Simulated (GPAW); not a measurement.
# black phosphorene monolayer: simulated STM images

Wanted: filled- and empty-state images of black phosphorene monolayer, with its work function.

Method: GPAW, PAW setups; layer in a repeated cell with vacuum, relaxation of atoms and in-plane cell, in the first sound run; inputs show where later runs differ, in GPAW 26.7.0.

This is a report of a sequence of runs, with most program output left out.

## Step 1: Starting point

The cell holds 4 atoms: 4 P. Cell: a = 4.620 Å, b = 3.300 Å, c = 18.240 Å, α = 90.0°, β = 90.0°, γ = 90.0°. Vacuum lies along c.

Structure file:

```
P
1.0
     4.62000    0.00000    0.00000
     0.00000    3.30000    0.00000
     0.00000    0.00000   18.24000
P
4
Direct
  0.09000 0.00000 0.43860
  0.41000 0.50000 0.44408
  0.91000 0.00000 0.56140
  0.59000 0.50000 0.55592
```

## Step 2: Relaxing the atoms

Forces are removed first; all later runs use this geometry.

run.py reads:

```python
import json
import numpy as np
from ase import Atoms
from ase.filters import FrechetCellFilter
from ase.optimize import BFGS
from gpaw import GPAW, PW

slab = Atoms(
    ['P', 'P', 'P', 'P'],
    positions=[
        [0.41580, 0.00000, 8.00000],
        [1.89420, 1.65000, 8.10000],
        [4.20420, 0.00000, 10.24000],
        [2.72580, 1.65000, 10.14000]],
    cell=[[4.62, 0.0, 0.0], [0.0, 3.3, 0.0], [0.0, 0.0, 18.24]],
    pbc=[True, True, True])

slab.calc = GPAW(mode=PW(600), xc='PBE', kpts={'size': (6, 8, 1), 'gamma': True},
                 occupations={'name': 'fermi-dirac', 'width': 0.05}, nbands='160%',
                 convergence={'density': 1e-05}, maxiter=200,
                 symmetry={'tolerance': 1e-3}, txt='slab.txt')
result = {}
# The in-plane cell is free; stress needs a cell that repeats along all three vectors
path = []
opt = BFGS(FrechetCellFilter(slab, mask=[1, 1, 0, 0, 0, 1]), maxstep=0.2)
opt.attach(lambda: path.append((slab.get_potential_energy(), slab.positions.tolist(), slab.get_forces().tolist())))
result['relaxed'] = bool(opt.run(fmax=0.02, steps=45))
result['path'] = path
result['cell'] = slab.cell.tolist()
print('in-plane lattice', slab.cell.cellpar().round(4)[[0, 1, 5]])
energy = slab.get_potential_energy()
fermi = slab.calc.get_fermi_level()
v = slab.calc.get_electrostatic_potential().mean((0, 1)) - fermi
n = slab.calc.get_pseudo_density().mean((0, 1))
L = slab.cell[2, 2]
z = np.arange(len(v)) * L / len(v)
low, high = slab.positions[:, 2].min(), slab.positions[:, 2].max()
below, above = np.interp([low - 5.8, high + 5.8], z, v)
slopes = [np.interp(x, z, np.gradient(v, z)) for x in (low - 5.8, high + 5.8)]
eps = np.array([[slab.calc.get_eigenvalues(k, s) for k in range(len(slab.calc.get_ibz_k_points()))]
                for s in range(slab.calc.get_number_of_spins())]) - fermi
top, bottom = eps[eps < 0].max(), eps[eps > 0].min()
dipole = slab.get_dipole_moment()[2]
print(f'energy {energy:.4f} eV, Fermi level {fermi:.4f} eV, dipole {dipole:.5f} e A')
print(f'potential 5.8 A off the faces, from the Fermi level: lower {below:.4f} eV, upper {above:.4f} eV')
print(f'slope of the potential there: lower {slopes[0]:.5f}, upper {slopes[1]:.5f} eV/A')
print(f'nearest levels on the mesh: {top:.4f} and {bottom:.4f} eV')
print('magnetic moment', round(slab.get_magnetic_moment(), 3))
result.update(energy=energy, fermi=fermi, dipole=dipole, below=below, above=above, slopes=slopes, edges=[top, bottom],
              z=z.tolist(), v=v.tolist(), n=n.tolist(), positions=slab.positions.tolist(),
              forces=slab.get_forces(apply_constraint=False).tolist(), moments=slab.get_magnetic_moments().tolist())
json.dump(result, open('result.json', 'w'))
```

On the command line:

```bash
$ OMP_NUM_THREADS=1 OPENBLAS_NUM_THREADS=1 python run.py
```

It took 3.9 min on 1 thread of Arm Neoverse V2, shared host; peak memory 0.38 GiB.

This step gave:

| Property | Result |
| --- | --- |
| dipole along the normal | 2.57e-5 e·Å |
| levels nearest the Fermi level on the mesh | -0.4625, 0.4394 eV from the Fermi level |

The electrostatic potential energy of an electron (without an applied field's), less the Fermi level, planar mean by z:

z (Å), electrostatic potential energy of an electron (without an applied field's), less the Fermi level, planar mean (eV) and a bar from the least value:
```
      0.0        4.6 ##############################
      0.5        4.6 ##############################
      1.0        4.6 ##############################
      1.5        4.6 ##############################
      2.0        4.6 ##############################
      2.5        4.6 ##############################
      3.0        4.6 ##############################
      3.5        4.6 ##############################
      4.0        4.6 ##############################
      4.5        4.6 ##############################
      5.0        4.6 ##############################
      5.5        4.6 ##############################
      6.0        4.5 ##############################
      6.5        4.0 #############################
      7.0        2.1 ###########################
      7.5       -5.3 #################
      8.0      -19.2 
      8.5       -9.8 ############
      9.0       -1.0 #######################
      9.5       -4.0 ###################
     10.0      -17.4 ##
     10.5      -12.5 ########
     11.0       -0.3 ########################
     11.5        3.5 #############################
     12.0        4.3 ##############################
     12.5        4.5 ##############################
     13.0        4.6 ##############################
     13.5        4.6 ##############################
     14.0        4.6 ##############################
     14.5        4.6 ##############################
     15.0        4.6 ##############################
     15.5        4.6 ##############################
     16.0        4.6 ##############################
     16.5        4.6 ##############################
     17.0        4.6 ##############################
     17.5        4.6 ##############################
     18.0        4.6 ##############################
```

The pseudo valence density, planar mean oscillates, so the rows of the table below give means over windows of 0.52 Å about each position, cut where the curve ends. Its maxima inside the range that stand out by 2 % of the span (Å: e/Å³): 7.82: 0.348, 8.34: 0.344, 9.90: 0.344, 10.42: 0.348. Its minima: 7.99: 0.319, 9.21: 0.247, 10.25: 0.319.

The pseudo valence density, planar mean by z; means over each step:

| z (Å) | pseudo valence density, planar mean (e/Å³) |
| --- | --- |
| 3.90 | 1.3e-5 |
| 4.42 | 6.1e-5 |
| 4.94 | 2.8e-4 |
| 5.46 | 0.00135 |
| 5.98 | 0.00648 |
| 6.50 | 0.0309 |
| 7.02 | 0.127 |
| 7.54 | 0.305 |
| 8.06 | 0.329 |
| 8.58 | 0.320 |
| 9.10 | 0.256 |
| 9.62 | 0.315 |
| 10.14 | 0.329 |
| 10.66 | 0.313 |
| 11.18 | 0.140 |
| 11.70 | 0.0349 |
| 12.22 | 0.00739 |
| 12.74 | 0.00154 |
| 13.26 | 3.3e-4 |
| 13.78 | 6.9e-5 |
| 14.30 | 1.5e-5 |

The relaxation lowered the energy of the cell by 0.103 eV (energies extrapolated to zero smearing; the optimiser's log prints free energies). The largest force left on a free atom is 0.0087 eV/Å.

## Step 3: The slab's potential

With the geometry fixed, the planar mean of the potential gives the vacuum level on each side.

This step: GPAW, PAW setups; slab in vacuum (GPAW 26.7.0).

The cell differs from the one that the last finished run ended in (c 18.240 → 18.111 Å).

run.py reads:

```python
import json
import numpy as np
from ase import Atoms
from ase.dft.stm import STM
from gpaw import GPAW, PW

slab = Atoms(
    ['P', 'P', 'P', 'P'],
    positions=[
        [0.40951, -0.00000, 8.00020],
        [1.90352, 1.65303, 8.00000],
        [4.21326, -0.00000, 10.11053],
        [2.71925, 1.65303, 10.11073]],
    cell=[[4.62277, 0.0, 0.0], [-0.0, 3.30606, 0.0], [0.0, 0.0, 18.1107]],
    pbc=[True, True, False])

slab.calc = GPAW(mode=PW(400), xc='PBE', kpts={'size': (6, 8, 1), 'gamma': True},
                 occupations={'name': 'fermi-dirac', 'width': 0.05}, nbands='160%',
                 convergence={'density': 1e-05}, maxiter=200,
                 poissonsolver={'dipolelayer': 'xy'},
                 symmetry={'tolerance': 1e-3}, txt='slab.txt')
result = {}
energy = slab.get_potential_energy()
fermi = slab.calc.get_fermi_level()
v = slab.calc.get_electrostatic_potential().mean((0, 1)) - fermi
n = slab.calc.get_pseudo_density().mean((0, 1))
L = slab.cell[2, 2]
z = np.arange(len(v)) * L / len(v)
low, high = slab.positions[:, 2].min(), slab.positions[:, 2].max()
below, above = np.interp([low - 5.8, high + 5.8], z, v)
slopes = [np.interp(x, z, np.gradient(v, z)) for x in (low - 5.8, high + 5.8)]
eps = np.array([[slab.calc.get_eigenvalues(k, s) for k in range(len(slab.calc.get_ibz_k_points()))]
                for s in range(slab.calc.get_number_of_spins())]) - fermi
top, bottom = eps[eps < 0].max(), eps[eps > 0].min()
dipole = slab.get_dipole_moment()[2]
print(f'energy {energy:.4f} eV, Fermi level {fermi:.4f} eV, dipole {dipole:.5f} e A')
print(f'potential 5.8 A off the faces, from the Fermi level: lower {below:.4f} eV, upper {above:.4f} eV')
print(f'slope of the potential there: lower {slopes[0]:.5f}, upper {slopes[1]:.5f} eV/A')
print(f'nearest levels on the mesh: {top:.4f} and {bottom:.4f} eV')
print('magnetic moment', round(slab.get_magnetic_moment(), 3))
result.update(energy=energy, fermi=fermi, dipole=dipole, below=below, above=above, slopes=slopes, edges=[top, bottom],
              z=z.tolist(), v=v.tolist(), n=n.tolist(), positions=slab.positions.tolist(),
              forces=slab.get_forces(apply_constraint=False).tolist(), moments=slab.get_magnetic_moments().tolist())

# Images need the states of the whole zone, up to time reversal
slab.calc = slab.calc.fixed_density(symmetry={'point_group': False}, txt='states.txt', nbands='250%',
                                    convergence={'bands': 'CBM+1.3'})
stm = STM(slab)
result['stm'] = []
for bias in [-1.0, 1.0]:
    height = high + 3.5
    current = stm.get_averaged_current(bias, height)
    x, y, h = stm.scan(bias, current)
    i, f = divmod(height / L * stm.ldos.shape[2], 1)
    I = abs((1 - f) * stm.ldos[:, :, int(i)] + f * stm.ldos[:, :, int(i) + 1])
    print(f'bias {bias} V: mean current at 3.5 A {current:.4e}, corrugation {np.ptp(h):.4f} A')
    result['stm'].append(dict(bias=bias, current=current, h=(h - high).tolist(), I=I.tolist()))
json.dump(result, open('result.json', 'w'))
```

Elapsed: 49 s, on 1 thread; peak memory 0.31 GiB.

Numbers from this step:

```
dipole along the normal                    : 3.51e-4 e·Å
levels nearest the Fermi level on the mesh : -0.4626, 0.4395 eV from the Fermi level
upper work function                        : 4.584 eV
lower work function                        : 4.588 eV
corrugation -1                             : 0.9176 Å
corrugation 1                              : 0.3221 Å
upper ionisation energy                    : 5.047 eV
```

Electrostatic potential energy of an electron (without an applied field's), less the Fermi level, planar mean against z:

z (Å), electrostatic potential energy of an electron (without an applied field's), less the Fermi level, planar mean (eV) and a bar from the least value:
```
      0.0        4.6 ##############################
      0.5        4.6 ##############################
      1.0        4.6 ##############################
      1.5        4.6 ##############################
      2.0        4.6 ##############################
      2.5        4.6 ##############################
      3.0        4.6 ##############################
      3.5        4.6 ##############################
      4.0        4.6 ##############################
      4.5        4.6 ##############################
      5.0        4.6 ##############################
      5.5        4.6 ##############################
      6.0        4.4 ##############################
      6.5        3.9 #############################
      7.0        1.6 ##########################
      7.5       -7.1 ###############
      8.0      -19.5 
      8.5       -8.0 ##############
      9.0       -0.8 #######################
      9.5       -5.3 ##################
     10.0      -18.6 #
     10.5      -10.5 ###########
     11.0        0.5 #########################
     11.5        3.7 #############################
     12.0        4.4 ##############################
     12.5        4.5 ##############################
     13.0        4.6 ##############################
     13.5        4.6 ##############################
     14.0        4.6 ##############################
     14.5        4.6 ##############################
     15.0        4.6 ##############################
     15.5        4.6 ##############################
     16.0        4.6 ##############################
     16.5        4.6 ##############################
     17.0        4.6 ##############################
     17.5        4.6 ##############################
     18.0        4.6 ##############################
```

The pseudo valence density, planar mean by z:

```
z (Å)  pseudo valence density, planar mean (e/Å³)
 0.00                                      7.2e-7
 0.43                                      7.3e-7
 0.86                                      7.3e-7
 1.51                                     -7.3e-7
 1.94                                     -7.2e-7
 2.37                                     -6.3e-7
 2.80                                           0
 3.45                                      4.6e-6
 3.88                                      1.4e-5
 4.31                                      4.8e-5
 4.74                                      1.7e-4
 5.39                                     0.00117
 5.82                                     0.00427
 6.25                                      0.0157
 6.68                                      0.0565
 7.33                                       0.266
 7.76                                       0.346
 8.19                                       0.334
 8.62                                       0.307
 9.27                                       0.262
 9.70                                       0.344
10.13                                       0.315
10.56                                       0.341
11.21                                       0.103
11.64                                      0.0301
12.07                                     0.00820
12.51                                     0.00223
13.15                                      3.2e-4
13.58                                      8.8e-5
14.01                                      2.4e-5
14.45                                      6.0e-6
15.09                                      1.9e-6
15.52                                      1.1e-6
15.95                                      8.7e-7
16.39                                      7.9e-7
17.03                                     -7.3e-7
17.46                                     -7.2e-7
17.90                                     -7.2e-7
```

Tip height over the top atom over a1 and a2. Sample bias -1 V, constant current at the mean current 3.5 Å over the top atom.

Ten even steps from '0' (2.78 Å) to '9' (3.70 Å):
```
998764102456777777889999
998764102467788777889999
988753113577888887888999
887642124678899888888899
877531135788999988878888
776420135789999998877888
776420146789999998877777
765410146789999998877777
776420146789999998877777
776420135789999998877888
877531135788999988878888
887642124678899888888899
988753113577888887888999
998764102467788777889999
998764102456777777889999
998764101456777777889999
```
Columns: a1 from 0 to 0.958; rows upwards: a2 from 0 to 0.938.

Local density of states summed over the bias window over a1 and a2. Sample bias -1 V, constant height 3.5 Å over the top atom.

Ten even steps from '0' (0.27 × 1e-6 arbitrary) to '9' (2.56 × 1e-6 arbitrary):
```
986421000123444444567899
875320000123445444456889
765310000234555544456778
654210001245666655455666
543210001356777765445555
432100002357888765444455
432100012467999875544444
432100012468999876544444
432100012467999875544444
432100002357888765444455
543210001356777765445555
654210001245666655455666
765310000234555544456778
875320000123445444456889
986421000123444444567899
986421000123344444567899
```
Columns: a1 from 0 to 0.958; rows upwards: a2 from 0 to 0.938.

(Continued in part 2 of 2.)

[Logs are printed without paths, hosts, clocks, repeated set-up lines and the standing remarks that a program may print on its own settings, such as how far it seeks lower states.]

[Hosts, paths, dates, database ids (printed as entryN), source tags and the programs' standing remarks are cut or masked in the printed files.]
